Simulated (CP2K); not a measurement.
# Core excitations of 2-methoxythiophene, part 2 of 2

Aim: the absorption lines of gas-phase 2-methoxythiophene (C K edge), atom by atom, and how they depend on functional, basis and the core-level correction.

CP2K 2026.2; core excitations of 2-methoxythiophene by linear-response TDDFT with core-valence separation.

So far. Step 2 (Relaxing the start structure): The optimisation converged. Bond lengths (Å): C1–O2 1.437, O2–C3 1.362, C3–C4 1.380, C3–S7 1.738, C4–C5 1.429, C5–C6 1.372, C6–S7 1.730, C–H 1.085 to 1.101.

### Step 4. GW2X correction, C K edge

Level of this step: core excitations by linear-response TDDFT with core-valence separation, all-electron GAPW, PBEh(45%), GW2X correction of the core level (CP2K).

Changed: GW2X switched on. The orbitals of the earlier run with this functional and basis are copied in, so most of the SCF is skipped.

The input, run.inp:

```
&GLOBAL
  PROJECT mol
  RUN_TYPE ENERGY
  PRINT_LEVEL LOW
  PREFERRED_DIAG_LIBRARY SCALAPACK
&END GLOBAL
&FORCE_EVAL
  &DFT
    BASIS_SET_FILE_NAME EMSL_BASIS_SETS
    POTENTIAL_FILE_NAME POTENTIAL
    AUTO_BASIS RI_XAS MEDIUM
    CHARGE 0
    &MGRID
      CUTOFF 300
      REL_CUTOFF 50
      NGRIDS 5
    &END MGRID
    &QS
      METHOD GAPW
    &END QS
    &POISSON
      PERIODIC NONE
      PSOLVER WAVELET
    &END POISSON
    &SCF
      SCF_GUESS RESTART
      EPS_SCF 1.0E-07
      MAX_SCF 60
    &END SCF
    &XC
      &XC_FUNCTIONAL
        &HYB_GGA_XC_PBEH
          _BETA 0.45
        &END HYB_GGA_XC_PBEH
      &END XC_FUNCTIONAL
      &HF
        FRACTION 0.45
        &MEMORY
          MAX_MEMORY 4800
        &END MEMORY
      &END HF
    &END XC
    &XAS_TDP
      &DONOR_STATES
        DEFINE_EXCITED BY_INDEX
        ATOM_LIST 1 3 4 5 6
        STATE_TYPES 1s 1s 1s 1s 1s
        N_SEARCH 11
        LOCALIZE
      &END DONOR_STATES
      TAMM_DANCOFF T
      N_EXCITED 30
      GRID C 150 200
      &KERNEL
        RI_REGION 3
        &XC_FUNCTIONAL
          &HYB_GGA_XC_PBEH
            _BETA 0.45
          &END HYB_GGA_XC_PBEH
        &END XC_FUNCTIONAL
        &EXACT_EXCHANGE
          FRACTION 0.45
        &END EXACT_EXCHANGE
      &END KERNEL
      &GW2X
      &END GW2X
    &END XAS_TDP
    &LOCALIZE
    &END LOCALIZE
  &END DFT
  &SUBSYS
    &CELL
      ABC 15 15 15
      PERIODIC NONE
    &END CELL
    &TOPOLOGY
      &CENTER_COORDINATES
      &END CENTER_COORDINATES
    &END TOPOLOGY
    &COORD
      C    -2.354637   -0.036868    0.146241
      O    -1.357791   -1.069175    0.063751
      C    -0.073586   -0.619771   -0.007655
      C     0.439262    0.661016   -0.030378
      C     1.865622    0.653833   -0.109958
      C     2.403067   -0.608000   -0.144388
      S     1.175599   -1.825224   -0.080829
      H    -3.315541   -0.556968    0.209742
      H    -2.329742    0.601271   -0.750730
      H    -2.201160    0.581823    1.043993
      H    -0.166644    1.561677    0.006900
      H     2.469802    1.558265   -0.141598
      H     3.445748   -0.901879   -0.205091
    &END COORD
    &KIND C
      BASIS_SET aug-cc-pVDZ
      POTENTIAL ALL
    &END KIND
    &KIND O
      BASIS_SET aug-cc-pVDZ
      POTENTIAL ALL
    &END KIND
    &KIND S
      BASIS_SET aug-cc-pVDZ
      POTENTIAL ALL
    &END KIND
    &KIND H
      BASIS_SET aug-cc-pVDZ
      POTENTIAL ALL
    &END KIND
  &END SUBSYS
&END FORCE_EVAL
```

Command:

```bash
$ OMP_NUM_THREADS=2 cp2k.psmp -i run.inp -o run.out
```

Numbers of over 12 decimals in the logs are rounded to 6 here.

Output:

```text
 [... SCF ...]
 Total energy:                                              -667.158534
 [...]
  # Start of calculations for donor state of type 1s for atom   4 of kind C
    The following localized MO(s) have been associated with the donor state(s)
    based on the overlap with the components of a minimal STO basis:
                                             Spin   MO index     overlap(sum)
                                                1          7          0.98132
    The next best overlap for spin 1 is 0.00000 for MO with index    1
    Mulliken population analysis retricted to the associated MO(s) yields:
                                                  Spin  MO index     charge
                                                     1         7      0.980
    - GW2X correction for donor MO with spin  1 and MO index    7:
                             iteration                convergence (eV)
                                     1                       11.397792
                                     2                        2.122410
                                     3                        0.029196
                                     4                        0.000005
      Final GW2X shift for this donor MO (eV):   5.551024
    Calculations done:
    First singlet XAS excitation energy (eV):                287.846005
    Ionization potentials for XPS (GW2X):                    291.499599
  # Start of calculations for donor state of type 1s for atom   5 of kind C
    The following localized MO(s) have been associated with the donor state(s)
    based on the overlap with the components of a minimal STO basis:
                                             Spin   MO index     overlap(sum)
                                                1          6          0.98125
    The next best overlap for spin 1 is 0.00000 for MO with index    1
    Mulliken population analysis retricted to the associated MO(s) yields:
                                                  Spin  MO index     charge
                                                     1         6      0.980
    - GW2X correction for donor MO with spin  1 and MO index    6:
                             iteration                convergence (eV)
[...]
Final GW2X shift for this donor MO (eV):   5.663682
    Calculations done:
    First singlet XAS excitation energy (eV):                287.462266
    Ionization potentials for XPS (GW2X):                    291.795752
  # Computing the RI 3-center Exchange integrals for batch    2(/   3) of 1 atoms of kind: C
  # Start of calculations for donor state of type 1s for atom   6 of kind C
    The following localized MO(s) have been associated with the donor state(s)
    based on the overlap with the components of a minimal STO basis:
                                             Spin   MO index     overlap(sum)
[...]
The next best overlap for spin 1 is 0.00000 for MO with index    1
    Mulliken population analysis retricted to the associated MO(s) yields:
                                                  Spin  MO index     charge
[...]
- GW2X correction for donor MO with spin  1 and MO index    5:
                             iteration                convergence (eV)
[...]
Final GW2X shift for this donor MO (eV):   5.196901
    Calculations done:
    First singlet XAS excitation energy (eV):                287.236237
    Ionization potentials for XPS (GW2X):                    291.750611
  # Computing the RI 3-center Exchange integrals for batch    3(/   3) of 2 atoms of kind: C
  # Start of calculations for donor state of type 1s for atom   1 of kind C
    The following localized MO(s) have been associated with the donor state(s)
    based on the overlap with the components of a minimal STO basis:
                                             Spin   MO index     overlap(sum)
[...]
The next best overlap for spin 1 is 0.00000 for MO with index    1
    Mulliken population analysis retricted to the associated MO(s) yields:
                                                  Spin  MO index     charge
[...]
- GW2X correction for donor MO with spin  1 and MO index    4:
                             iteration                convergence (eV)
[...]
Final GW2X shift for this donor MO (eV):   6.583338
    Calculations done:
    First singlet XAS excitation energy (eV):                291.538832
    Ionization potentials for XPS (GW2X):                    294.163852
  # Start of calculations for donor state of type 1s for atom   3 of kind C
    The following localized MO(s) have been associated with the donor state(s)
    based on the overlap with the components of a minimal STO basis:
                                             Spin   MO index     overlap(sum)
                                                1          3          0.98564
    The next best overlap for spin 1 is 0.00000 for MO with index    1
    Mulliken population analysis retricted to the associated MO(s) yields:
                                                  Spin  MO index     charge
                                                     1         3      0.985
    - GW2X correction for donor MO with spin  1 and MO index    3:
                             iteration                convergence (eV)
[...]
3                        0.047102
                                     4                        0.000014
      Final GW2X shift for this donor MO (eV):   4.974698
    Calculations done:
    First singlet XAS excitation energy (eV):                288.540442
    Ionization potentials for XPS (GW2X):                    293.348248
  !===========================================================================!
  !     End of TDDFPT driven X-rays absorption spectroscopy calculations      !
  !===========================================================================!
 ENERGY| Total FORCE_EVAL ( QS ) energy [hartree]           -665.199344
```

It took 51 s on 2 threads of Arm Neoverse V2, shared host; peak memory 3.1 GiB.

The closing ENERGY line (-665.199 Ha) differs from the SCF total energy (-667.159 Ha); it is printed after the GW2X step and isn't used here.

Against PBEh(45%) in aug-cc-pVDZ, the leading lines move by +6.59 eV (C1, to 291.54), +4.97 eV (C3, to 288.54), +5.55 eV (C4, to 287.85), +5.66 eV (C5, to 287.46) and +5.20 eV (C6, to 287.24).

| atom | GW2X shift (eV) | core ionisation energy (eV) | leading line (eV) | term value (eV) |
| --- | --- | --- | --- | --- |
| C1 | 6.58 | 294.16 | 291.54 | 2.62 |
| C3 | 4.97 | 293.35 | 288.54 | 4.81 |
| C4 | 5.55 | 291.50 | 287.85 | 3.65 |
| C5 | 5.66 | 291.80 | 287.46 | 4.34 |
| C6 | 5.20 | 291.75 | 287.24 | 4.51 |

### Step 5. Another functional, C K edge

Changed: functional from PBEh(45%) to PBEh(60%).

The input, run.inp:

```
&GLOBAL
  PROJECT mol
  RUN_TYPE ENERGY
  PRINT_LEVEL LOW
  PREFERRED_DIAG_LIBRARY SCALAPACK
&END GLOBAL
&FORCE_EVAL
  &DFT
    BASIS_SET_FILE_NAME EMSL_BASIS_SETS
    POTENTIAL_FILE_NAME POTENTIAL
    AUTO_BASIS RI_XAS MEDIUM
    CHARGE 0
    &MGRID
      CUTOFF 300
      REL_CUTOFF 50
      NGRIDS 5
    &END MGRID
    &QS
      METHOD GAPW
    &END QS
    &POISSON
      PERIODIC NONE
      PSOLVER WAVELET
    &END POISSON
    &SCF
      SCF_GUESS ATOMIC
      EPS_SCF 1.0E-07
      MAX_SCF 60
    &END SCF
    &XC
      &XC_FUNCTIONAL
        &HYB_GGA_XC_PBEH
          _BETA 0.60
        &END HYB_GGA_XC_PBEH
      &END XC_FUNCTIONAL
      &HF
        FRACTION 0.6
        &MEMORY
          MAX_MEMORY 4800
        &END MEMORY
      &END HF
    &END XC
    &XAS_TDP
      &DONOR_STATES
        DEFINE_EXCITED BY_INDEX
        ATOM_LIST 1 3 4 5 6
        STATE_TYPES 1s 1s 1s 1s 1s
        N_SEARCH 11
        LOCALIZE
      &END DONOR_STATES
      TAMM_DANCOFF T
      N_EXCITED 30
      GRID C 150 200
      &KERNEL
        RI_REGION 3
        &XC_FUNCTIONAL
          &HYB_GGA_XC_PBEH
            _BETA 0.60
          &END HYB_GGA_XC_PBEH
        &END XC_FUNCTIONAL
        &EXACT_EXCHANGE
          FRACTION 0.6
        &END EXACT_EXCHANGE
      &END KERNEL
    &END XAS_TDP
    &LOCALIZE
    &END LOCALIZE
  &END DFT
  &SUBSYS
    &CELL
      ABC 15 15 15
      PERIODIC NONE
    &END CELL
    &TOPOLOGY
      &CENTER_COORDINATES
      &END CENTER_COORDINATES
    &END TOPOLOGY
    &COORD
      C    -2.354637   -0.036868    0.146241
      O    -1.357791   -1.069175    0.063751
      C    -0.073586   -0.619771   -0.007655
      C     0.439262    0.661016   -0.030378
      C     1.865622    0.653833   -0.109958
      C     2.403067   -0.608000   -0.144388
      S     1.175599   -1.825224   -0.080829
      H    -3.315541   -0.556968    0.209742
      H    -2.329742    0.601271   -0.750730
      H    -2.201160    0.581823    1.043993
      H    -0.166644    1.561677    0.006900
      H     2.469802    1.558265   -0.141598
      H     3.445748   -0.901879   -0.205091
    &END COORD
    &KIND C
      BASIS_SET aug-cc-pVDZ
      POTENTIAL ALL
    &END KIND
    &KIND O
      BASIS_SET aug-cc-pVDZ
      POTENTIAL ALL
    &END KIND
    &KIND S
      BASIS_SET aug-cc-pVDZ
      POTENTIAL ALL
    &END KIND
    &KIND H
      BASIS_SET aug-cc-pVDZ
      POTENTIAL ALL
    &END KIND
  &END SUBSYS
&END FORCE_EVAL
```

Output:

```text
 [... SCF ...]
 Total energy:                                              -667.196472
 [...]
  # Start of calculations for donor state of type 1s for atom   4 of kind C
    The following localized MO(s) have been associated with the donor state(s)
    based on the overlap with the components of a minimal STO basis:
                                             Spin   MO index     overlap(sum)
                                                1          7          0.98414
[...]
Mulliken population analysis retricted to the associated MO(s) yields:
                                                  Spin  MO index     charge
                                                     1         3      0.988
    Calculations done:
    First singlet XAS excitation energy (eV):                287.477199
  !===========================================================================!
  !     End of TDDFPT driven X-rays absorption spectroscopy calculations      !
  !===========================================================================!
 ENERGY| Total FORCE_EVAL ( QS ) energy [hartree]           -667.196472
```

Wall time 1.9 min (2 threads); peak memory 2.9 GiB.

Against PBEh(45%) in aug-cc-pVDZ, the leading lines move by +4.08 eV (C1, to 289.03), +3.91 eV (C3, to 287.48), +4.14 eV (C4, to 286.44), +4.00 eV (C5, to 285.80) and +4.07 eV (C6, to 286.11); the strength of C1's goes from 0.0422 to 0.0590. The next line of C1 over the strength cut lies 1.60 eV higher, against 1.15.

### Step 6. Another basis, C K edge

Changed: basis from aug-cc-pVDZ to aug-pc-1.

The input, run.inp:

```
&GLOBAL
  PROJECT mol
  RUN_TYPE ENERGY
  PRINT_LEVEL LOW
  PREFERRED_DIAG_LIBRARY SCALAPACK
&END GLOBAL
&FORCE_EVAL
  &DFT
    BASIS_SET_FILE_NAME EMSL_BASIS_SETS
    POTENTIAL_FILE_NAME POTENTIAL
    AUTO_BASIS RI_XAS MEDIUM
    CHARGE 0
    &MGRID
      CUTOFF 300
      REL_CUTOFF 50
      NGRIDS 5
    &END MGRID
    &QS
      METHOD GAPW
    &END QS
    &POISSON
      PERIODIC NONE
      PSOLVER WAVELET
    &END POISSON
    &SCF
      SCF_GUESS ATOMIC
      EPS_SCF 1.0E-07
      MAX_SCF 60
    &END SCF
    &XC
      &XC_FUNCTIONAL
        &HYB_GGA_XC_PBEH
          _BETA 0.45
        &END HYB_GGA_XC_PBEH
      &END XC_FUNCTIONAL
      &HF
        FRACTION 0.45
        &MEMORY
          MAX_MEMORY 4800
        &END MEMORY
      &END HF
    &END XC
    &XAS_TDP
      &DONOR_STATES
        DEFINE_EXCITED BY_INDEX
        ATOM_LIST 1 3 4 5 6
        STATE_TYPES 1s 1s 1s 1s 1s
        N_SEARCH 11
        LOCALIZE
      &END DONOR_STATES
      TAMM_DANCOFF T
      N_EXCITED 30
      GRID C 150 200
      &KERNEL
        RI_REGION 3
        &XC_FUNCTIONAL
          &HYB_GGA_XC_PBEH
            _BETA 0.45
          &END HYB_GGA_XC_PBEH
        &END XC_FUNCTIONAL
        &EXACT_EXCHANGE
          FRACTION 0.45
        &END EXACT_EXCHANGE
      &END KERNEL
    &END XAS_TDP
    &LOCALIZE
    &END LOCALIZE
  &END DFT
  &SUBSYS
    &CELL
      ABC 15 15 15
      PERIODIC NONE
    &END CELL
    &TOPOLOGY
      &CENTER_COORDINATES
      &END CENTER_COORDINATES
    &END TOPOLOGY
    &COORD
      C    -2.354637   -0.036868    0.146241
      O    -1.357791   -1.069175    0.063751
      C    -0.073586   -0.619771   -0.007655
      C     0.439262    0.661016   -0.030378
      C     1.865622    0.653833   -0.109958
      C     2.403067   -0.608000   -0.144388
      S     1.175599   -1.825224   -0.080829
      H    -3.315541   -0.556968    0.209742
      H    -2.329742    0.601271   -0.750730
      H    -2.201160    0.581823    1.043993
      H    -0.166644    1.561677    0.006900
      H     2.469802    1.558265   -0.141598
      H     3.445748   -0.901879   -0.205091
    &END COORD
    &KIND C
      BASIS_SET aug-pc-1
      POTENTIAL ALL
    &END KIND
    &KIND O
      BASIS_SET aug-pc-1
      POTENTIAL ALL
    &END KIND
    &KIND S
      BASIS_SET aug-pc-1
      POTENTIAL ALL
    &END KIND
    &KIND H
      BASIS_SET aug-pc-1
      POTENTIAL ALL
    &END KIND
  &END SUBSYS
&END FORCE_EVAL
```

Output:

```text
 [... SCF ...]
 Total energy:                                              -667.071972
 [...]
  # Start of calculations for donor state of type 1s for atom   4 of kind C
    The following localized MO(s) have been associated with the donor state(s)
    based on the overlap with the components of a minimal STO basis:
                                             Spin   MO index     overlap(sum)
                                                1          7          0.98890
[...]
Mulliken population analysis retricted to the associated MO(s) yields:
                                                  Spin  MO index     charge
                                                     1         3      0.992
    Calculations done:
    First singlet XAS excitation energy (eV):                283.289539
  !===========================================================================!
  !     End of TDDFPT driven X-rays absorption spectroscopy calculations      !
  !===========================================================================!
 ENERGY| Total FORCE_EVAL ( QS ) energy [hartree]           -667.071972
```

Wall time 1.9 min (2 threads); peak memory 3 GiB.

Against PBEh(45%) in aug-cc-pVDZ, the leading lines move by -0.23 eV (C1, to 284.72), -0.28 eV (C3, to 283.29), -0.28 eV (C4, to 282.02), -0.27 eV (C5, to 281.53) and -0.30 eV (C6, to 281.74); the strength of C1's goes from 0.0422 to 0.0444.

| atom | energy (eV) | states | strength, one atom |
| --- | --- | --- | --- |
| C1 (bonded to O and 3 H) | 284.72 | 1 | 0.0444 |
|  | 285.87 | 2 | 0.0381 |
|  | 286.01 | 1 | 0.0136 |
|  | 286.80 | 1 | 0.0028 |
| C3 (bonded to C, O and S) | 283.29 | 1 | 0.0626 |
|  | 285.34 | 1 | 0.0401 |
|  | 286.56 | 1 | 0.0109 |
|  | 286.74 | 1 | 0.0039 |
| C4 (bonded to 2 C and H) | 282.02 | 1 | 0.0407 |
|  | 283.67 | 1 | 0.0131 |
|  | 283.77 | 1 | 0.0092 |
|  | 284.85 | 1 | 0.0039 |
| C5 (bonded to 2 C and H) | 281.53 | 1 | 0.0511 |
|  | 284.03 | 1 | 0.0098 |
|  | 284.37 | 1 | 0.0082 |
|  | 284.59 | 1 | 0.0060 |
| C6 (bonded to C, S and H) | 281.74 | 1 | 0.0500 |
|  | 283.72 | 1 | 0.0321 |
|  | 284.51 | 1 | 0.0139 |
|  | 285.32 | 1 | 0.0034 |

### Step 7. The C K edge level by level

| level | exact exchange (%) | C1 (eV) | C3 (eV) | C4 (eV) | C5 (eV) | C6 (eV) |
| --- | --- | --- | --- | --- | --- | --- |
| PBEh(45%) | 45 | 284.95 | 283.57 | 282.30 | 281.80 | 282.04 |
| PBEh(60%) | 60 | 289.03 | 287.48 | 286.44 | 285.80 | 286.11 |
| PBEh(45%) + GW2X | 45 | 291.54 | 288.54 | 287.85 | 287.46 | 287.24 |

Leading lines.

### Step 8. Outcome

| Quantity | Value |
| --- | --- |
| C 1s ionisation energy, PBEh(45%) + GW2X | C1 294.16, C3 293.35, C4 291.50, C5 291.80 and C6 291.75 eV |
| C K edge, leading lines, PBEh(45%) + GW2X | C1 291.54 eV, C3 288.54 eV, C4 287.85 eV, C5 287.46 eV and C6 287.24 eV |

At the C K edge the leading line of C1 moves from 284.9 eV (PBEh(45%)) to 289.0 eV (PBEh(60%)); with GW2X it lies at 291.5 eV (PBEh(45%)). At PBEh(45%) + GW2X the leading lines run from C6 (bonded to C, S and H) to C1 (bonded to O and 3 H) over 4.30 eV. Lines are vertical, at one geometry, with no vibrational structure. GW2X ionisation energies and lines can be off by 1 to 2 eV either way, and a good line position may hide errors that cancel. These values hold no scalar relativity, about 0.1 eV for C 1s. Rydberg lines, and the discretised continuum above threshold, depend on the basis and the box.

[Banner, clock and machine lines of the logs are left out without a mark of their own.]

[Logs are printed without paths, hosts, clocks, repeated set-up lines and the standing remarks that a program may print on its own settings, such as how far it seeks lower states.]

[Hosts, paths, dates, database ids (printed as entryN), source tags and the programs' standing remarks are cut or masked in the printed files.]
